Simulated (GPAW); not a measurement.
# 2H-TiCl2 monolayer in an electric field, part 2 of 3

How does 2H-TiCl2 monolayer screen a perpendicular field?

GPAW 26.7.0; GPAW, PAW setups; layer in a repeated cell with vacuum, relaxation of atoms and in-plane cell (the session's first sound run).

So far, dipole along the normal (e·Å): step 2 (relaxing the atoms) -4.1e-4.

### 4. In a field

Level of this step: GPAW, PAW setups; slab in vacuum (GPAW).

A uniform field along the normal polarises the slab; the atoms stay fixed, so this is the electronic response alone.

run.py

```python
import json
import numpy as np
from ase import Atoms
from gpaw import GPAW, PW
from gpaw.external import ConstantElectricField

slab = Atoms(
    ['Cl', 'Ti', 'Cl'],
    positions=[
        [-0.00000, 1.88930, 9.00000],
        [-0.00000, -0.00000, 10.58613],
        [-0.00000, 1.88930, 12.17226]],
    cell=[[3.27236, 0.0, 0.0], [-1.63618, 2.83395, 0.0], [0.0, 0.0, 21.1723]],
    pbc=[True, True, False])

slab.calc = GPAW(mode=PW(400), xc='PBE', kpts={'size': (9, 9, 1), 'gamma': True},
                 occupations={'name': 'fermi-dirac', 'width': 0.05}, nbands='160%',
                 convergence={'density': 1e-05}, maxiter=200,
                 poissonsolver={'dipolelayer': 'xy'},
                 external=ConstantElectricField(-0.2, [0, 0, 1]),
                 symmetry={'tolerance': 1e-3}, txt='slab.txt')
result = {}
energy = slab.get_potential_energy()
fermi = slab.calc.get_fermi_level()
v = slab.calc.get_electrostatic_potential().mean((0, 1)) - fermi
n = slab.calc.get_pseudo_density().mean((0, 1))
L = slab.cell[2, 2]
z = np.arange(len(v)) * L / len(v)
low, high = slab.positions[:, 2].min(), slab.positions[:, 2].max()
below, above = np.interp([low - 6.8, high + 6.8], z, v)
slopes = [np.interp(x, z, np.gradient(v, z)) for x in (low - 6.8, high + 6.8)]
eps = np.array([[slab.calc.get_eigenvalues(k, s) for k in range(len(slab.calc.get_ibz_k_points()))]
                for s in range(slab.calc.get_number_of_spins())]) - fermi
top, bottom = eps[eps < 0].max(), eps[eps > 0].min()
dipole = slab.get_dipole_moment()[2]
print(f'energy {energy:.4f} eV, Fermi level {fermi:.4f} eV, dipole {dipole:.5f} e A')
print(f'potential 6.8 A off the faces, from the Fermi level: lower {below:.4f} eV, upper {above:.4f} eV')
print(f'slope of the potential there: lower {slopes[0]:.5f}, upper {slopes[1]:.5f} eV/A')
print(f'nearest levels on the mesh: {top:.4f} and {bottom:.4f} eV')
print('magnetic moment', round(slab.get_magnetic_moment(), 3))
result.update(energy=energy, fermi=fermi, dipole=dipole, below=below, above=above, slopes=slopes, edges=[top, bottom],
              z=z.tolist(), v=v.tolist(), n=n.tolist(), positions=slab.positions.tolist(),
              forces=slab.get_forces(apply_constraint=False).tolist(), moments=slab.get_magnetic_moments().tolist())
json.dump(result, open('result.json', 'w'))
```

The run is started by

```console
$ OMP_NUM_THREADS=1 OPENBLAS_NUM_THREADS=1 python run.py
```

Output:

```text
energy -14.7340 eV, Fermi level -0.6048 eV, dipole -0.04738 e A
potential 6.8 A off the faces, from the Fermi level: lower 3.3720 eV, upper 4.2964 eV
slope of the potential there: lower -0.00003, upper 0.00003 eV/A
nearest levels on the mesh: -0.4187 and 0.5017 eV
magnetic moment 0.0
```

Elapsed: 67 s, on 1 thread of Arm Neoverse V1, shared host; peak memory 0.25 GiB.

Numbers from this step:

```yaml
dipole_along_the_normal: -0.04738 e·Å
levels_nearest_the_fermi_level_on_the_mesh: -0.4187, 0.5017 eV from the Fermi level
potential_below_the_slab_the_applied_field_s_own_ramp_left_out: 3.372 eV from the Fermi level
potential_above_the_slab_the_applied_field_s_own_ramp_left_out: 4.296 eV from the Fermi level
```

The electrostatic potential energy of an electron (without an applied field's), less the Fermi level, planar mean by z:

```
z (Å)  electrostatic potential energy of an electron (without an applied field's), less the Fermi level, planar mean (eV)
  0.0                                                                                                                3.83
  0.5                                                                                                                3.37
  1.0                                                                                                                3.37
  1.5                                                                                                                3.37
  2.0                                                                                                                3.37
  2.5                                                                                                                3.37
  3.0                                                                                                                3.37
  3.5                                                                                                                3.37
  4.0                                                                                                                3.37
  4.5                                                                                                                3.37
  5.0                                                                                                                3.37
  5.5                                                                                                                3.37
  6.0                                                                                                                3.37
  6.5                                                                                                                3.36
  7.0                                                                                                                3.32
  7.5                                                                                                                3.09
  8.0                                                                                                                1.80
  8.5                                                                                                               -5.15
  9.0                                                                                                               -19.2
  9.5                                                                                                               -7.54
 10.0                                                                                                               -7.29
 10.5                                                                                                               -16.1
 11.0                                                                                                               -10.3
 11.5                                                                                                               -5.25
 12.0                                                                                                               -16.3
 12.5                                                                                                               -9.93
 13.0                                                                                                                1.30
 13.5                                                                                                                3.75
 14.0                                                                                                                4.19
 14.5                                                                                                                4.27
 15.0                                                                                                                4.29
 15.5                                                                                                                4.29
 16.0                                                                                                                4.30
 16.5                                                                                                                4.30
 17.0                                                                                                                4.30
 17.5                                                                                                                4.30
 18.0                                                                                                                4.30
 18.5                                                                                                                4.30
 19.0                                                                                                                4.30
 19.5                                                                                                                4.30
 20.0                                                                                                                4.30
 20.5                                                                                                                4.30
 21.0                                                                                                                4.06
```

Force by atom:

```
atom  x (eV/Å)  y (eV/Å)  z (eV/Å)    size
 Cl1    0.0000    0.0000   -0.0047  0.0047
 Ti2    0.0000    0.0000   -0.0466  0.0466
 Cl3    0.0000    0.0000    0.0513  0.0513
```

The dipole is now -0.0474 e Å, against -4.1e-4 in the run without a field.

### 5. Field on

run.py, as its differences from that of step 4:

```diff
@@ -19,3 +19,3 @@
                  poissonsolver={'dipolelayer': 'xy'},
-                 external=ConstantElectricField(-0.2, [0, 0, 1]),
+                 external=ConstantElectricField(-0.1, [0, 0, 1]),
                  symmetry={'tolerance': 1e-3}, txt='slab.txt')
```

Output:

```text
energy -14.7304 eV, Fermi level -0.6034 eV, dipole -0.02368 e A
potential 6.8 A off the faces, from the Fermi level: lower 3.6013 eV, upper 4.0634 eV
slope of the potential there: lower -0.00003, upper 0.00003 eV/A
nearest levels on the mesh: -0.4190 and 0.5020 eV
magnetic moment 0.0
```

It took 71 s on 1 thread; peak memory 0.25 GiB.

Numbers from this step:

* dipole along the normal: -0.02368 e·Å
* levels nearest the Fermi level on the mesh: -0.4190, 0.5020 eV from the Fermi level
* potential below the slab, the applied field's own ramp left out: 3.601 eV from the Fermi level
* potential above the slab, the applied field's own ramp left out: 4.063 eV from the Fermi level

The electrostatic potential energy of an electron (without an applied field's), less the Fermi level, planar mean by z:

```
z (Å)  electrostatic potential energy of an electron (without an applied field's), less the Fermi level, planar mean (eV)
  0.0                                                                                                                3.83
  0.5                                                                                                                3.60
  1.0                                                                                                                3.60
  1.5                                                                                                                3.60
  2.0                                                                                                                3.60
  2.5                                                                                                                3.60
  3.0                                                                                                                3.60
  3.5                                                                                                                3.60
  4.0                                                                                                                3.60
  4.5                                                                                                                3.60
  5.0                                                                                                                3.60
  5.5                                                                                                                3.60
  6.0                                                                                                                3.60
  6.5                                                                                                                3.59
  7.0                                                                                                                3.55
  7.5                                                                                                                3.31
  8.0                                                                                                                2.01
  8.5                                                                                                               -4.97
  9.0                                                                                                               -19.0
  9.5                                                                                                               -7.45
 10.0                                                                                                               -7.24
 10.5                                                                                                               -16.1
 11.0                                                                                                               -10.3
 11.5                                                                                                               -5.33
 12.0                                                                                                               -16.4
 12.5                                                                                                               -10.1
 13.0                                                                                                                1.10
 13.5                                                                                                                3.53
 14.0                                                                                                                3.96
 14.5                                                                                                                4.04
 15.0                                                                                                                4.06
 15.5                                                                                                                4.06
 16.0                                                                                                                4.06
 16.5                                                                                                                4.06
 17.0                                                                                                                4.06
 17.5                                                                                                                4.06
 18.0                                                                                                                4.06
 18.5                                                                                                                4.06
 19.0                                                                                                                4.06
 19.5                                                                                                                4.06
 20.0                                                                                                                4.06
 20.5                                                                                                                4.06
 21.0                                                                                                                3.95
```

The dipole is now -0.0237 e Å, against -4.1e-4 in the run without a field.

### 6. In a field

run.py, as its differences from that of step 5:

```diff
@@ -19,3 +19,3 @@
                  poissonsolver={'dipolelayer': 'xy'},
-                 external=ConstantElectricField(-0.1, [0, 0, 1]),
+                 external=ConstantElectricField(-0.05, [0, 0, 1]),
                  symmetry={'tolerance': 1e-3}, txt='slab.txt')
```

Output:

```text
energy -14.7295 eV, Fermi level -0.6030 eV, dipole -0.01184 e A
potential 6.8 A off the faces, from the Fermi level: lower 3.7164 eV, upper 3.9474 eV
slope of the potential there: lower -0.00003, upper 0.00003 eV/A
nearest levels on the mesh: -0.4190 and 0.5021 eV
magnetic moment 0.0
```

Run time: 71 s. Hardware: 1 thread; peak memory 0.25 GiB.

Table of electrostatic potential energy of an electron (without an applied field's), less the Fermi level, planar mean by z:

```
z (Å)  electrostatic potential energy of an electron (without an applied field's), less the Fermi level, planar mean (eV)
  0.0                                                                                                                3.83
  0.5                                                                                                                3.72
  1.0                                                                                                                3.72
  1.5                                                                                                                3.72
  2.0                                                                                                                3.72
  2.5                                                                                                                3.72
  3.0                                                                                                                3.72
  3.5                                                                                                                3.72
  4.0                                                                                                                3.72
  4.5                                                                                                                3.72
  5.0                                                                                                                3.72
  5.5                                                                                                                3.72
  6.0                                                                                                                3.71
  6.5                                                                                                                3.71
  7.0                                                                                                                3.66
  7.5                                                                                                                3.43
  8.0                                                                                                                2.12
  8.5                                                                                                               -4.88
  9.0                                                                                                               -18.9
  9.5                                                                                                               -7.40
 10.0                                                                                                               -7.22
 10.5                                                                                                               -16.0
 11.0                                                                                                               -10.3
 11.5                                                                                                               -5.37
 12.0                                                                                                               -16.5
 12.5                                                                                                               -10.2
 13.0                                                                                                               0.997
 13.5                                                                                                                3.42
 14.0                                                                                                                3.85
 14.5                                                                                                                3.93
 15.0                                                                                                                3.94
 15.5                                                                                                                3.95
 16.0                                                                                                                3.95
 16.5                                                                                                                3.95
 17.0                                                                                                                3.95
 17.5                                                                                                                3.95
 18.0                                                                                                                3.95
 18.5                                                                                                                3.95
 19.0                                                                                                                3.95
 19.5                                                                                                                3.95
 20.0                                                                                                                3.95
 20.5                                                                                                                3.95
 21.0                                                                                                                3.89
```

(Continued in part 3 of 3.)

[Logs are printed without paths, hosts, clocks, repeated set-up lines and the standing remarks that a program may print on its own settings, such as how far it seeks lower states.]

[Hosts, paths, dates, database ids (printed as entryN), source tags and the programs' standing remarks are cut or masked in the printed files.]
